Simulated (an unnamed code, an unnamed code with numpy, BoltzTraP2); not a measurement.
# Band extrema and thermoelectric coefficients of LuGaN2 (invented, CuAu-ordered zincblende type), part 3 of 3

Wanted: the gap, valleys, effective masses and constant-relaxation-time transport of LuGaN2 (invented, CuAu-ordered zincblende type).

unnamed code; DFT PBEsol, scalar-relativistic, plane waves, PAW.

So far, gap on the ground-state mesh (eV): step 2 (a first look on a coarse mesh) 0.346; step 3 (relaxing cell and atoms) 1.02; step 4 (relaxing cell and atoms, k-mesh 8×8×6, smearing width 0.02 eV) 1.01; step 7 (k-mesh 8×8×6, smearing width 0.01 eV, other band count) 1.01. Also hole density-of-states mass at 300 K (m_e): step 8 (Boltzmann transport at constant relaxation time) 1.91.

### 9. BoltzTraP2

A public code on the same bands checks the own sums.

This step: DFT PBEsol, scalar-relativistic, plane waves, PAW; rigid bands, constant relaxation time (BoltzTraP2 26.3.1).

Command:

```console
> btp2 -vv -n 2 interpolate -m 5 -e -0.1 -E 0.1 boltztrap.boltztrap
> btp2 -vv -n 2 integrate interpolation.bt2 250:800:250
```

It took 9.5 s on 2 threads of AMD EPYC 7R43, shared host; peak memory 0.59 GiB.

Resolved: 1.6 or more steps of the interpolation mesh to the thermal or Fermi wavevector, and some 400 points in the thermal shell; interpolated between the rows of .condtens and .halltens to the stated doping; y agrees with x. Transport, by row:

```
T (K)  doping (cm^-3, + holes)  mu - E_VBM (eV)  S x (uV/K)  S z (uV/K)  sigma/tau x (1/(Ω m s))  sigma/tau z (1/(Ω m s))  kappa_e/tau x (W/(m K s))  kappa_e/tau z (W/(m K s))  R_H xyz, B along z (cm³/C)  resolved by the mesh
  250                 -1.00e21             2.01         8.2         1.6                  5.63e19                  6.32e19                    3.67e14                    3.98e14                    -0.00336                    no
  250                 -3.00e20            1.562         -16       -30.8                  2.69e19                  2.48e19                    1.30e14                    1.19e14                     -0.0159                    no
  250                 -1.00e20            1.306         -20       -47.1                  1.08e19                  7.43e18                    5.71e13                    5.36e13                     -0.0577                    no
  250                 -3.00e19             1.15       -63.8       -52.5                  3.91e18                  2.52e18                    1.63e13                    1.50e13                      -0.186                    no
  250                 -1.00e19            1.077        -106      -121.4                  1.27e18                  8.93e17                    7.19e12                    4.59e12                       -0.61                    no
  250                 -1.00e18            1.001      -298.7      -285.6                  1.36e17                  9.55e16                    4.98e11                    4.60e11                       -6.01                    no
  250                  1.00e18           0.0833         550       554.8                  1.02e16                  2.95e16                    4.91e10                    1.47e11                        6.25                   yes
  250                  1.00e19           0.0324       353.3       358.6                  1.02e17                  2.94e17                    4.96e11                    1.48e12                       0.625                   yes
  250                  3.00e19           0.0058       262.2       268.1                  3.03e17                  8.77e17                    1.51e12                    4.49e12                       0.209                   yes
  250                  1.00e20          -0.0298       170.7       177.2                  9.82e17                  2.89e18                    5.29e12                    1.55e13                      0.0631                    no
  250                  3.00e20          -0.0775       109.2       110.3                  2.76e18                  8.51e18                    1.72e13                    4.98e13                      0.0217                   yes
  250                  1.00e21          -0.1578        80.7          73                  9.10e18                  2.66e19                    5.61e13                    1.62e14                     0.00764                   yes
  500                 -1.00e21            2.008       -17.7       -19.6                  5.78e19                  6.37e19                    7.05e14                    7.65e14                     -0.0035                   yes
  500                 -3.00e20            1.557       -31.1       -38.6                  2.44e19                  2.24e19                    2.85e14                    2.56e14                     -0.0177                    no
  500                 -1.00e20              1.3       -56.9       -64.7                  1.00e19                  8.06e18                    1.11e14                    9.31e13                     -0.0602                    no
  500                 -3.00e19            1.139      -110.4      -120.1                  3.43e18                  2.51e18                    3.50e13                    2.76e13                      -0.205                    no
  500                 -1.00e19            1.053      -186.4      -192.7                  1.22e18                  8.72e17                    1.15e13                    8.68e12                      -0.611                    no
  500                 -1.00e18           0.9353      -375.2      -379.6                  1.26e17                  8.93e16                    1.09e12                    8.43e11                       -6.07                    no
  500                  1.00e18           0.2179       673.2       670.1                  9.50e15                  2.79e16                    1.15e11                    3.08e11                        6.82                   yes
  500                  1.00e19            0.118       475.8       472.5                  9.49e16                  2.79e17                    1.16e12                    3.09e12                       0.683                   yes
  500                  3.00e19            0.069       383.2       379.5                  2.84e17                  8.35e17                    3.48e12                    9.28e12                       0.228                   yes
  500                  1.00e20           0.0115       286.4       281.5                  9.38e17                  2.76e18                    1.16e13                    3.10e13                      0.0694                   yes
  500                  3.00e20          -0.0501       209.3       201.1                  2.77e18                  8.15e18                    3.47e13                    9.28e13                       0.024                   yes
  500                  1.00e21          -0.1396       143.7       131.9                  9.17e18                  2.59e19                    1.09e14                    2.91e14                     0.00788                   yes
  750                 -1.00e21            2.002       -29.3       -33.9                  5.76e19                  6.31e19                    1.06e15                    1.15e15                    -0.00359                   yes
  750                 -3.00e20            1.549       -47.3       -55.9                  2.39e19                  2.19e19                    4.19e14                    3.87e14                     -0.0178                   yes
  750                 -1.00e20            1.289       -85.6       -93.5                  9.71e18                  7.96e18                    1.58e14                    1.33e14                     -0.0603                    no
  750                 -3.00e19            1.118      -153.7      -164.1                  3.27e18                  2.49e18                    4.86e13                    3.88e13                      -0.206                    no
  750                 -1.00e19            1.016      -235.5      -245.1                  1.15e18                  8.49e17                    1.59e13                    1.27e13                      -0.616                    no
  750                 -1.00e18           0.8522      -427.7      -436.3                  1.18e17                  8.62e16                    1.58e12                    1.28e12                       -6.14                    no
  750                  1.00e18           0.3771       739.7       739.2                  9.33e15                  2.63e16                    3.54e11                    5.53e11                        6.66                   yes
  750                  1.00e19           0.2279       556.9       545.2                  9.25e16                  2.62e17                    1.65e12                    4.15e12                       0.744                   yes
  750                  3.00e19           0.1558       463.4       451.4                  2.77e17                  7.85e17                    4.89e12                    1.24e13                       0.249                   yes
  750                  1.00e20           0.0745       362.9       350.5                  9.21e17                  2.60e18                    1.62e13                    4.10e13                      0.0752                   yes
  750                  3.00e20          -0.0059       276.4         263                  2.75e18                  7.70e18                    4.75e13                    1.21e14                      0.0256                   yes
  750                  1.00e21          -0.1111       192.3       178.1                  9.10e18                  2.46e19                    1.49e14                    3.78e14                     0.00805                   yes
```

### 10. What came out

* gap: 1.012 eV, indirect
* valence-band maximum: M
* conduction-band minimum: Γ
* electron masses (mₑ): 0.206, 0.206, 0.301
* hole masses (mₑ): 0.953, 2.54, 2.54
* Seebeck coefficient at 300 K, p-type 1e19 cm⁻³ (x, y, z): 382, 382, 387 µV/K

In words: LuGaN2 (invented, CuAu-ordered zincblende type) has an indirect gap of 1.01 eV at this level, from M to Γ, with conductivity masses of 0.23 mₑ (from the curvature) for electrons and 1.6 mₑ for holes. At 1e20 cm⁻³ and 300 K the power factor over τ is larger for holes, by a factor of 5.2; equal relaxation times are assumed, which favours heavy bands. At low doping and high temperature, carriers excited across this gap cut the Seebeck coefficient and raise the Lorenz number. Between 1e17 and 1e18 cm⁻³ the Seebeck coefficient of holes falls by 198 µV/K, the (k/e) ln 10 = 198 µV/K a decade of a non-degenerate gas. Semilocal functionals usually give gaps that are too small, and light masses that are too light along with them. Spin–orbit coupling is left out, which can shift and split bands of the heavier elements. The structure was built on a prototype and is not known to exist; its stability against other structures was not tested. Heavy hole masses rest on level differences of a few meV, which the changing plane-wave count disturbs at this cutoff; they can be off by a quarter.

[Launcher and loader lines and one remark on files are left out of these logs.]

[Logs are printed without paths, hosts, clocks, repeated set-up lines and the standing remarks that a program may print on its own settings, such as how far it seeks lower states.]

[Hosts, paths, dates, database ids (printed as entryN), source tags and the programs' standing remarks are cut or masked in the printed files.]
